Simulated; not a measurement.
# Simulated STM of Co(0001)-(2x2)-H, hcp site, part 2 of 4

Wanted: filled- and empty-state images of Co(0001)-(2x2)-H, hcp site.

Plane-wave DFT, PBE, built-in PAW (the session's first sound run).

So far, work function, upper face (eV): step 2 (relaxing the slab) 4.92.

### 3. Images and spectra

This step: plane-wave DFT, PBE, built-in PAW; Tersoff-Hamann images.

In the Tersoff-Hamann model the current follows the density of the states between the Fermi level and the bias, at the tip's place. That density is a faint tail, so the mesh is dense, empty bands are added and converged tightly, and narrow windows give the spectrum.

input.yaml

```yaml
crystal:
  lattice:
    - [5.02, 0.0, 0.0]
    - [2.51, 4.347447527, 0.0]
    - [0.0, 0.0, 23.7876109241]
  atoms:
    - { symbol: Co, position: [0.3333333333, 0.3333333333, 0.3573288645], spin: 1.7 }
    - { symbol: Co, position: [0.3333333333, 0.8333333333, 0.3573288645], spin: 1.7 }
    - { symbol: Co, position: [0.8333333333, 0.3333333333, 0.3573288645], spin: 1.7 }
    - { symbol: Co, position: [0.8333333333, 0.8333333333, 0.3573288645], spin: 1.7 }
    - { symbol: Co, position: [0.0, 0.0, 0.4429032421], spin: 1.7 }
    - { symbol: Co, position: [0.0, 0.5, 0.4429032421], spin: 1.7 }
    - { symbol: Co, position: [0.5, 0.0, 0.4429032421], spin: 1.7 }
    - { symbol: Co, position: [0.5, 0.5, 0.4429032421], spin: 1.7 }
    - { symbol: Co, position: [0.3333333333, 0.3333333333, 0.5286493216], spin: 1.7 }
    - { symbol: Co, position: [0.3337369433, 0.8331315284, 0.5288781121], spin: 1.7 }
    - { symbol: Co, position: [0.8331315284, 0.3337369433, 0.5288781121], spin: 1.7 }
    - { symbol: Co, position: [0.8331315284, 0.8331315284, 0.5288781121], spin: 1.7 }
    - { symbol: Co, position: [0.0, 0.0, 0.6102160194], spin: 1.7 }
    - { symbol: Co, position: [-0.0029887519, 0.5014943759, 0.6113269656], spin: 1.7 }
    - { symbol: Co, position: [0.5014943759, -0.0029887519, 0.6113269656], spin: 1.7 }
    - { symbol: Co, position: [0.5014943759, 0.5014943759, 0.6113269656], spin: 1.7 }
    - { symbol: H, position: [0.3333333333, 0.3333333333, 0.6512181472] }
magnetization:
  spin_polarized: true
kpoints:
  mp_grid: { grid: [18, 18, 1] }
hamiltonian:
  xc: pbe
scf:
  occupations: { method: fermi_dirac, width: 0.05 }
  convergence: { dr2_threshold: 1.0e-09 }
  n_extra_bands: 33
efield:
  axis: 3
  dipole_correction: true
  ramp_position: 0.97
  ramp_width: 0.06
output:
  band_densities:
    - { e_range: [-0.1, 0] }
    - { e_range: [-0.5, 0] }
    - { e_range: [-1.0, 0] }
    - { e_range: [0, 0.1] }
    - { e_range: [0, 0.5] }
    - { e_range: [0, 1.0] }
    - { e_range: [-2.0, -1.8] }
    - { e_range: [-1.8, -1.6] }
    - { e_range: [-1.6, -1.4] }
    - { e_range: [-1.4, -1.2] }
    - { e_range: [-1.2, -1.0] }
    - { e_range: [-1.0, -0.8] }
    - { e_range: [-0.8, -0.6] }
    - { e_range: [-0.6, -0.4] }
    - { e_range: [-0.4, -0.2] }
    - { e_range: [-0.2, 0.0] }
    - { e_range: [0.0, 0.2] }
    - { e_range: [0.2, 0.4] }
    - { e_range: [0.4, 0.6] }
    - { e_range: [0.6, 0.8] }
    - { e_range: [0.8, 1.0] }
    - { e_range: [1.0, 1.2] }
    - { e_range: [1.2, 1.4] }
    - { e_range: [1.4, 1.6] }
    - { e_range: [1.6, 1.8] }
    - { e_range: [1.8, 2.0] }
  band_residual_tolerance: 0.0001
  dos: { projected: true, e_range: [-5, 4] }
  write_potential: true
  write_density: true
  volumetric_format: npy
basis:
  ecutwfc: "600 eV"
```

Started as:

```console
> dft run input.yaml --threads 4 --pin off --max-ram 12288MiB --backend cpu --events-out ev --progress --plain --runs-dir out
```

Numbers of over 12 decimals in the logs are rounded to 6 here.

The program printed:

```text
Warning: the band count 170 (scf.n_extra_bands) hosts the net moment |M| = 27.2000 μB (N_el = 273) but caps the reachable moment at 2·n_bands − N_el = 67.0000 μB, below the 181 bands that the automatic rule leaves for it — a moment growing past the seed, or the majority channel's smearing tail, pins there with fewer empty majority states than that count leaves; raise or omit scf.n_extra_bands unless the cap is intended
[...]
Crystal: 17 atoms, lattice volume = 519.145 Å³
Basis set: ecut = 600 eV, 17297 PW (Γ)
Bands: 170, of which v1, the nominal top of the filled ones, is band 137 counted from 1 (136 counted from 0)
Symmetry: 6 space group operations
k-points: 37 of 324 (time reversal used)
[...]
Starting moments: Σ|m| = 27.2 μB on 16 of 17 sites
[...]
SCF iter   1: F=—  HF=-82021.467122 eV  |F-HF|=—  |Δ(HF+E_count)|=         —  Δρ=5.87e-2 (↑1.62e-2 ↓5.87e-2)  dr2=2.11e1  dr2_m=5.44e0  M=28.948 μB ∫|m|=29.816 μB  β_m=1.00  ethr=3.10e-3  p=-0.000 e·Å  D=-1.17e-7 V/Å  ΔV_dip=0.00 eV  dr2_dipole=1.51e-1  V_vac-E_F(+/−)=7.38/7.38 eV  ⟨swp⟩=8.3  Hψ=60526  notcnv=0  defer=327
[...]
SCF iter  19: F=-82029.031752 eV  HF=-82029.031752 eV  |F-HF|=1.35e-9  |Δ(HF+E_count)|=  7.28e-11  Δρ=9.50e-8 (↑4.32e-8 ↓9.50e-8)  dr2=1.26e-10  dr2_m=4.23e-12  M=27.104 μB ∫|m|=29.830 μB  ethr=1.00e-12  p=0.010 e·Å  D=3.57e-3 V/Å  ΔV_dip=-0.09 eV  dr2_dipole=1.48e-11  V_vac-E_F(+/−)=4.91/4.99 eV  ⟨swp⟩=14.0  Hψ=49205  notcnv=0
SCF 1 converged in 19 iterations: F = -82029.031752 eV  dr2 = 1.26e-10
[...]
NSCF: frozen V_eff on 37 k-points
efield: sawtooth ramp at fractional position 0.9700 (kept from the solve that this one continues, or follows in the run), width 0.0600; the density the first Hamiltonian is built on has a dipole p = 0.010 e·Å; the dipole correction subtracts the counter field D = 3.57e-3 V/Å, which shifts the + side's vacuum level by -0.09 eV against the − side's; the planar-averaged density in the ramp window peaks in size at 6.4e-6 e/Å³
SCF converged after 19 iterations
Magnetization: 27.1036 μB (150.0518 up, 122.9482 down)
Absolute magnetization: 29.8387 μB (∫|ρ↑−ρ↓|, with the PAW one-centre terms)
[...]
Per-site moments (μB) at R_I (Å): [(1.836664, 1.030734), (1.828243, 1.030734), (1.828243, 1.030734), (1.828243, 1.030734), (1.742242, 1.030734), (1.745170, 1.030734), (1.745170, 1.030734), (1.745170, 1.030734), (1.778434, 1.010901), (1.734320, 0.997594), (1.734320, 0.997594), (1.734320, 0.997594), (1.851201, 0.997594), (1.553958, 0.719017), (1.553958, 0.719017), (1.553958, 0.719017), (-0.012029, 0.719017)]
Free energy (F): -82029.031752 eV
[...]
Internal energy: -82028.899109 eV  (E = F + TS)
E sigma→0 (E₀):  -82028.965431 eV
Entropy (-TS):   -0.132643 eV (-7.803 meV/atom)
Fermi energy:    3.108854 eV
Dipole field:    D = 0.003577 V/Å  (p = 0.010262 e·Å, saw-weighted, corrected)
Work function:   Φ+ = 4.9086 eV   Φ− = 4.9937 eV
[...]
--- Band table (eV; the first three rows and the last of 74) ---
  k-point 0 ↑: bands = [... 133 lower, 2.1320, 2.1320, 2.1588, 2.2929, 2.2929, 2.3014, 2.3757, 2.3761, ... 29 higher]
  k-point 1 ↑: bands = [... 133 lower, 2.1311, 2.1538, 2.1712, 2.2761, 2.2787, 2.2857, 2.3344, 2.3350, ... 29 higher]
  k-point 2 ↑: bands = [... 133 lower, 2.1315, 2.1394, 2.1471, 2.1823, 2.2428, 2.2433, 2.2473, 2.3299, ... 29 higher]
  k-point 36 ↓: bands = [... 133 lower, 3.8251, 3.8363, 3.8394, 3.8482, 3.8502, 3.8742, 3.9116, 3.9284, ... 29 higher]
--- Band densities, each state counted as filled ---
  window                                       electrons  max residual (eV)  cut levels
  e_range: [-0.1, 0]                 0.462963 + 0.756173             2.1e-6           0
  e_range: [-0.5, 0]                 1.388889 + 6.944444             2.1e-6           0
  e_range: [-1, 0]                 10.006173 + 18.592593             2.2e-6           0
  e_range: [0, 0.1]                  0.222222 + 1.743827             3.2e-6           0
  e_range: [0, 0.5]                  1.234568 + 8.638889             3.0e-5           0
  e_range: [0, 1]                   2.604938 + 19.407407             5.0e-5           0
  e_range: [-2, -1.8]                2.885802 + 1.018519             2.2e-6           0
  e_range: [-1.8, -1.6]              4.154321 + 2.111111             2.2e-6           0
  e_range: [-1.6, -1.4]              4.342593 + 2.842593             2.2e-6           0
  e_range: [-1.4, -1.2]              4.191358 + 4.030864             2.2e-6           0
  e_range: [-1.2, -1]                5.586420 + 3.811728             2.2e-6           0
  e_range: [-1, -0.8]                5.339506 + 5.947531             2.2e-6           0
  e_range: [-0.8, -0.6]              2.861111 + 4.256173             2.0e-6           0
  e_range: [-0.6, -0.4]              0.620370 + 3.138889             1.9e-6           0
  e_range: [-0.4, -0.2]              0.500000 + 3.750000             2.1e-6           0
  e_range: [-0.2, 0]                 0.685185 + 1.500000             2.1e-6           0
  e_range: [0, 0.2]                  0.530864 + 3.682099             3.2e-6           0
  e_range: [0.2, 0.4]                0.259259 + 2.895062             3.4e-6           0
  e_range: [0.4, 0.6]                0.614198 + 3.570988             4.5e-5           0
  e_range: [0.6, 0.8]                0.472222 + 3.740741             5.0e-5           0
  e_range: [0.8, 1]                  0.728395 + 5.518519             4.6e-5           0
  e_range: [1, 1.2]                  0.361111 + 6.203704             4.9e-5           0
  e_range: [1.2, 1.4]                0.462963 + 1.466049             2.9e-5           0
  e_range: [1.4, 1.6]                0.592593 + 0.938272             1.2e-5           0
  e_range: [1.6, 1.8]                0.404321 + 0.722222             8.1e-6           0
  e_range: [1.8, 2]                  0.429012 + 0.817901             8.3e-6           0
```

It took 27 min on 4 threads of Arm Neoverse V1, shared host; peak memory 11 GiB; 1.8 h of CPU time.

Numbers from this step:

| Property | Result |
| --- | --- |
| energy at zero smearing | -82028.9654 eV |
| total moment | 27.10 μB |
| work function, upper face | 4.909 eV |
| work function, lower face | 4.994 eV |
| dipole along the normal | 0.01026 e·Å |
| decay constant at -0.1 V | 1.192 Å⁻¹ |
| decay constant at -0.5 V | 1.210 Å⁻¹ |
| decay constant at -1 V | 1.233 Å⁻¹ |
| decay constant at +0.1 V | 1.180 Å⁻¹ |
| decay constant at +0.5 V | 1.201 Å⁻¹ |
| decay constant at +1 V | 1.143 Å⁻¹ |
| step between the vacuum levels | -0.08508 eV |

Tip height over the top atom over a1 and a2. Constant current at the density 2.094e-05 e/Å^3, sample bias +0.1 V, tip polarisation 0.4 along the up spin.

Values in Å, 12 rows by 16 columns, each cell a mean:
```
2.39 2.40 2.41 2.42 2.44 2.47 2.50 2.52 2.52 2.52 2.50 2.47 2.44 2.42 2.40 2.40
2.41 2.40 2.41 2.42 2.43 2.45 2.47 2.49 2.50 2.50 2.50 2.48 2.46 2.44 2.42 2.41
2.43 2.43 2.43 2.43 2.44 2.45 2.47 2.48 2.49 2.50 2.50 2.49 2.48 2.46 2.45 2.44
2.47 2.47 2.47 2.47 2.47 2.48 2.48 2.49 2.49 2.49 2.50 2.49 2.49 2.49 2.48 2.48
2.51 2.52 2.52 2.52 2.52 2.52 2.51 2.51 2.50 2.50 2.50 2.50 2.50 2.50 2.50 2.51
2.54 2.55 2.56 2.57 2.57 2.56 2.55 2.54 2.52 2.51 2.50 2.49 2.49 2.50 2.51 2.52
2.53 2.56 2.58 2.59 2.60 2.60 2.59 2.57 2.54 2.52 2.50 2.48 2.48 2.48 2.50 2.52
2.51 2.54 2.57 2.60 2.61 2.62 2.61 2.59 2.56 2.53 2.50 2.48 2.46 2.46 2.47 2.49
2.47 2.50 2.54 2.57 2.60 2.61 2.61 2.60 2.57 2.53 2.50 2.47 2.45 2.44 2.44 2.45
2.43 2.45 2.49 2.53 2.56 2.59 2.60 2.59 2.57 2.54 2.50 2.46 2.44 2.42 2.41 2.42
2.40 2.42 2.44 2.48 2.51 2.54 2.56 2.57 2.56 2.53 2.50 2.46 2.43 2.41 2.40 2.40
2.39 2.40 2.41 2.44 2.47 2.50 2.52 2.54 2.54 2.52 2.50 2.47 2.44 2.41 2.40 2.39
```
Columns: a1 from 0 to 0.978; rows upwards: a2 from 0 to 0.978.

Tip height over the top atom over a1 and a2. Constant current at the density 8.488e-07 e/Å^3, sample bias +0.1 V.

Ten even steps from '_' (3.945 Å) to '@' (4.038 Å):
```
______..::----++++**########**++++----::..____
________..::--==++****######****++==--::..____
______....::--====++****####****++====--::....
........::::----==++****######****++==----::::
::::::::::----====++******####******++====----
--------------====++******######******++====--
==============++++++******########******++++++
++++++++++++++++++********##########********++
************************################******
##############################################
######%%%%%%%%%%%%############********########
####%%%%%%@@@@%%%%%%%%######**************####
####%%%%@@@@@@@@@@@@%%%%####****************##
**##%%%%@@@@@@@@@@@@@@%%####****++++++++++****
****##%%@@@@@@@@@@@@@@%%%%##**++++========++++
++****##%%@@@@@@@@@@@@%%%%##**++++====--====++
==++****##%%@@@@@@@@@@@@%%##**++==------------
----==++**##%%@@@@@@@@@@%%##**++==----::::::--
::::--==++**##%%@@@@@@%%%%##**++==--::::....::
....::--==++**##%%%%%%%%%%##**++==--::....__..
__....::--==****##%%%%%%####**++==--::..______
____....::--++****##########**++==--::..______
______..::--==++****########**++==--::..______
```
Columns: a1 from 0 to 0.978; rows upwards: a2 from 0 to 0.978.

Tip height over the top atom over a1 and a2. Constant current at the density 5.931e-05 e/Å^3, sample bias -0.5 V, tip polarisation 0.4 along the up spin.

Values in Å, 12 rows by 16 columns, each cell a mean:
```
2.476 2.477 2.478 2.481 2.486 2.494 2.502 2.509 2.511 2.509 2.503 2.494 2.486 2.481 2.478 2.477
2.476 2.475 2.477 2.481 2.489 2.498 2.506 2.515 2.520 2.520 2.517 2.510 2.501 2.493 2.484 2.479
2.479 2.474 2.474 2.478 2.486 2.497 2.508 2.519 2.525 2.529 2.528 2.523 2.515 2.505 2.494 2.484
2.486 2.479 2.476 2.477 2.483 2.494 2.505 2.517 2.525 2.532 2.534 2.532 2.526 2.517 2.505 2.494
2.498 2.491 2.486 2.485 2.487 2.493 2.501 2.512 2.520 2.528 2.532 2.533 2.530 2.523 2.514 2.505
2.506 2.502 2.501 2.501 2.501 2.502 2.503 2.507 2.512 2.519 2.524 2.527 2.526 2.523 2.517 2.510
2.505 2.506 2.510 2.514 2.517 2.516 2.512 2.508 2.506 2.508 2.512 2.515 2.517 2.515 2.512 2.507
2.497 2.498 2.505 2.515 2.524 2.526 2.522 2.512 2.504 2.498 2.497 2.500 2.503 2.503 2.501 2.498
2.485 2.485 2.492 2.503 2.515 2.524 2.524 2.515 2.504 2.492 2.486 2.485 2.488 2.490 2.490 2.487
2.477 2.476 2.479 2.486 2.499 2.510 2.516 2.513 2.504 2.490 2.480 2.476 2.477 2.479 2.481 2.480
2.476 2.474 2.473 2.477 2.486 2.497 2.505 2.508 2.503 2.493 2.483 2.476 2.473 2.474 2.477 2.477
2.476 2.476 2.475 2.478 2.484 2.492 2.501 2.506 2.506 2.500 2.492 2.484 2.478 2.476 2.476 2.476
```
Columns: a1 from 0 to 0.978; rows upwards: a2 from 0 to 0.978.

Tip height over the top atom over a1 and a2. Constant current at the density 1.625e-06 e/Å^3, sample bias -0.5 V, tip polarisation 0.4 along the up spin.

Ten even steps from '_' (3.987 Å) to '@' (4.024 Å):
```
________....::----============----::....______
________....::--====++++++++++====--::....____
________....::--==++************++==--::....__
..______....::--==++**##########**++==--::....
....____....::--==++####%%%%%%%%####++==--::..
....____....::--==++##%%%%@@@@@@%%%%##++==--::
::..........::--==++**##%%@@@@@@@@%%##**++==--
--::..........::--==**##%%@@@@@@@@@@%%##**==--
--::::........::--==++**##%%@@@@@@@@%%##**++==
==--::........::::--==++**##%%@@@@@@%%##**++==
==--::::........::::--==++**##%%%%%%%%##**++==
==--::::::......::::----==++**####%%####**++==
==--::::::......::::::----==++****####****++==
==--::::::::......::::::::--====++++++++++====
--::::::::..........::::::::----============--
::::::::..................::::::--------------
::::............................::::::::::::::
..................::..........................
................::::::::......................
________......::::::::::::........____________
________......::::::::::::::::....____________
________....::::::----------::::......________
________....::::--==========----::......______
```
Columns: a1 from 0 to 0.978; rows upwards: a2 from 0 to 0.978.

Density over a1 and a2. Constant height 4 Å over the top atom, sample bias +0.1 V, tip polarisation 0.4 along the up spin.

Values in units of 1e-7 e/Å³, 12 rows by 16 columns, each cell a mean:
```
5.4 5.4 5.5 5.7 5.9 6.1 6.2 6.4 6.4 6.3 6.2 6.1 5.9 5.7 5.5 5.4
5.5 5.5 5.6 5.6 5.8 5.9 6.1 6.2 6.3 6.3 6.2 6.1 6.0 5.8 5.7 5.6
5.8 5.7 5.7 5.8 5.8 5.9 6.0 6.1 6.2 6.3 6.2 6.2 6.1 6.0 5.9 5.8
6.1 6.0 6.0 6.0 6.1 6.1 6.1 6.2 6.2 6.2 6.3 6.2 6.2 6.2 6.1 6.1
6.3 6.4 6.4 6.4 6.4 6.4 6.3 6.3 6.3 6.3 6.3 6.3 6.3 6.3 6.3 6.3
6.5 6.6 6.7 6.7 6.7 6.7 6.6 6.5 6.4 6.3 6.2 6.2 6.2 6.3 6.3 6.4
6.5 6.6 6.8 6.9 7.0 6.9 6.9 6.7 6.5 6.4 6.2 6.2 6.1 6.1 6.2 6.4
6.3 6.5 6.7 6.9 7.1 7.1 7.0 6.9 6.7 6.4 6.2 6.1 6.0 6.0 6.0 6.2
6.0 6.2 6.5 6.7 6.9 7.1 7.1 6.9 6.8 6.5 6.3 6.0 5.9 5.8 5.8 5.9
5.7 5.9 6.2 6.4 6.7 6.9 6.9 6.9 6.8 6.5 6.3 6.0 5.8 5.7 5.6 5.7
5.5 5.6 5.8 6.1 6.3 6.6 6.7 6.7 6.7 6.5 6.3 6.0 5.8 5.6 5.5 5.5
5.4 5.5 5.6 5.8 6.0 6.2 6.4 6.5 6.5 6.4 6.2 6.0 5.8 5.6 5.5 5.4
```
Columns: a1 from 0 to 0.978; rows upwards: a2 from 0 to 0.978.

Table of local density of states 4 A over the top atom by energy, zero at the Fermi level; values in e/(Å³ eV):

```
energy (eV)  mean over the cell  over H (atom 17)  over Co (atom 13)
      -1.90              6.7e-7            6.6e-7             6.5e-7
      -1.70              1.3e-6            1.3e-6             1.3e-6
      -1.50              1.3e-6            1.1e-6             1.4e-6
      -1.30              1.2e-6            9.9e-7             1.1e-6
      -1.10              1.9e-6            1.8e-6             1.8e-6
      -0.90              1.8e-6            1.8e-6             1.7e-6
      -0.70              3.1e-6            3.2e-6             2.7e-6
      -0.50              3.6e-6            3.6e-6             3.4e-6
      -0.30              4.1e-6            3.8e-6             4.2e-6
      -0.10              3.8e-6            3.9e-6             3.6e-6
      -0.05              4.2e-6            4.5e-6             4.0e-6
       0.05              8.5e-6            9.3e-6             7.5e-6
       0.10              6.1e-6            6.7e-6             5.3e-6
       0.30              2.7e-6            2.5e-6             2.7e-6
       0.50              6.1e-6            5.3e-6             6.3e-6
       0.70              6.4e-6            5.6e-6             6.7e-6
       0.90              7.6e-6            7.4e-6             7.6e-6
       1.10              6.9e-6            7.7e-6             6.3e-6
       1.30              1.1e-5            9.6e-6             1.1e-5
       1.50              1.2e-5            1.2e-5             1.1e-5
       1.70              1.3e-5            1.0e-5             1.4e-5
       1.90              1.9e-5            1.6e-5             2.0e-5
```

Spin polarisation of the vacuum states at 4 A against energy, zero at the Fermi level:

```
energy (eV)  mean over the cell  over H (atom 17)  over Co (atom 13)
      -1.90               0.666             0.866              0.602
      -1.70               0.485             0.745              0.312
      -1.50               0.314             0.423              0.308
      -1.30               0.138             0.247              0.135
      -1.10              -0.336            -0.333             -0.312
      -0.90              -0.406            -0.323             -0.422
      -0.70              -0.406            -0.315             -0.431
      -0.50              -0.679            -0.483             -0.772
      -0.30              -0.766            -0.790             -0.743
      -0.10               0.141             0.154              0.156
      -0.05               0.194             0.281              0.161
       0.05              -0.672            -0.591             -0.702
       0.10              -0.621            -0.557             -0.635
       0.30              -0.207             0.107             -0.344
       0.50               0.254             0.313              0.243
       0.70               0.157             0.106              0.161
       0.90               0.332             0.302              0.324
       1.10              -0.131            -0.110             -0.158
       1.30               0.175             0.121              0.170
       1.50               0.129            0.0367              0.168
       1.70              0.0383            -0.112             0.0757
       1.90             -0.0715           -0.0919            -0.0518
```

States from 0 to 0.5 eV. Planar mean of the window's density against height over the top atom:

```csv
height over the top atom (Å),planar mean of the window's density (e/Å³)
1.50,7.6e-4
1.75,4.3e-4
2.00,2.5e-4
2.25,1.4e-4
2.50,7.7e-5
2.75,4.3e-5
3.00,2.4e-5
3.25,1.3e-5
3.50,7.2e-6
3.75,4.0e-6
4.00,2.2e-6
4.25,1.2e-6
4.50,6.5e-7
4.75,3.6e-7
5.00,2.0e-7
5.25,1.1e-7
5.50,5.9e-8
5.75,3.3e-8
6.00,1.8e-8
6.25,1.0e-8
6.50,5.5e-9
6.75,3.0e-9
```

Projected DOS per atom over height of the atomic layer and energy from the Fermi level. Layers: Co4 Co4 Co4 Co4 H from below.

Ten even steps from '0' (0.04 states/eV) to '9' (3.04 states/eV), each cell a mean:
```
00000
00000
00000
00000
00000
00000
22220
56650
43340
32230
43230
87880
98890
86670
65450
97780
66670
35430
34430
23430
23320
12210
```
Columns: height of the atomic layer (Å) from 8.5 to 15.5 (not evenly spaced); rows upwards: energy from the Fermi level (eV) from -4.97 to 3.92.

Site moment by atom:

```csv
atom,site moment (μB)
Co1,1.84
Co2,1.83
Co3,1.83
Co4,1.83
Co5,1.74
Co6,1.75
Co7,1.75
Co8,1.75
Co9,1.78
Co10,1.73
Co11,1.73
Co12,1.73
Co13,1.85
Co14,1.55
Co15,1.55
Co16,1.55
H17,-0.01
```

(Part 2 of 4 ends here.)

[Logs are printed without paths, hosts, clocks, repeated set-up lines and the standing remarks that a program may print on its own settings, such as how far it seeks lower states.]

[Hosts, paths, dates, database ids (printed as entryN), source tags and the programs' standing remarks are cut or masked in the printed files.]
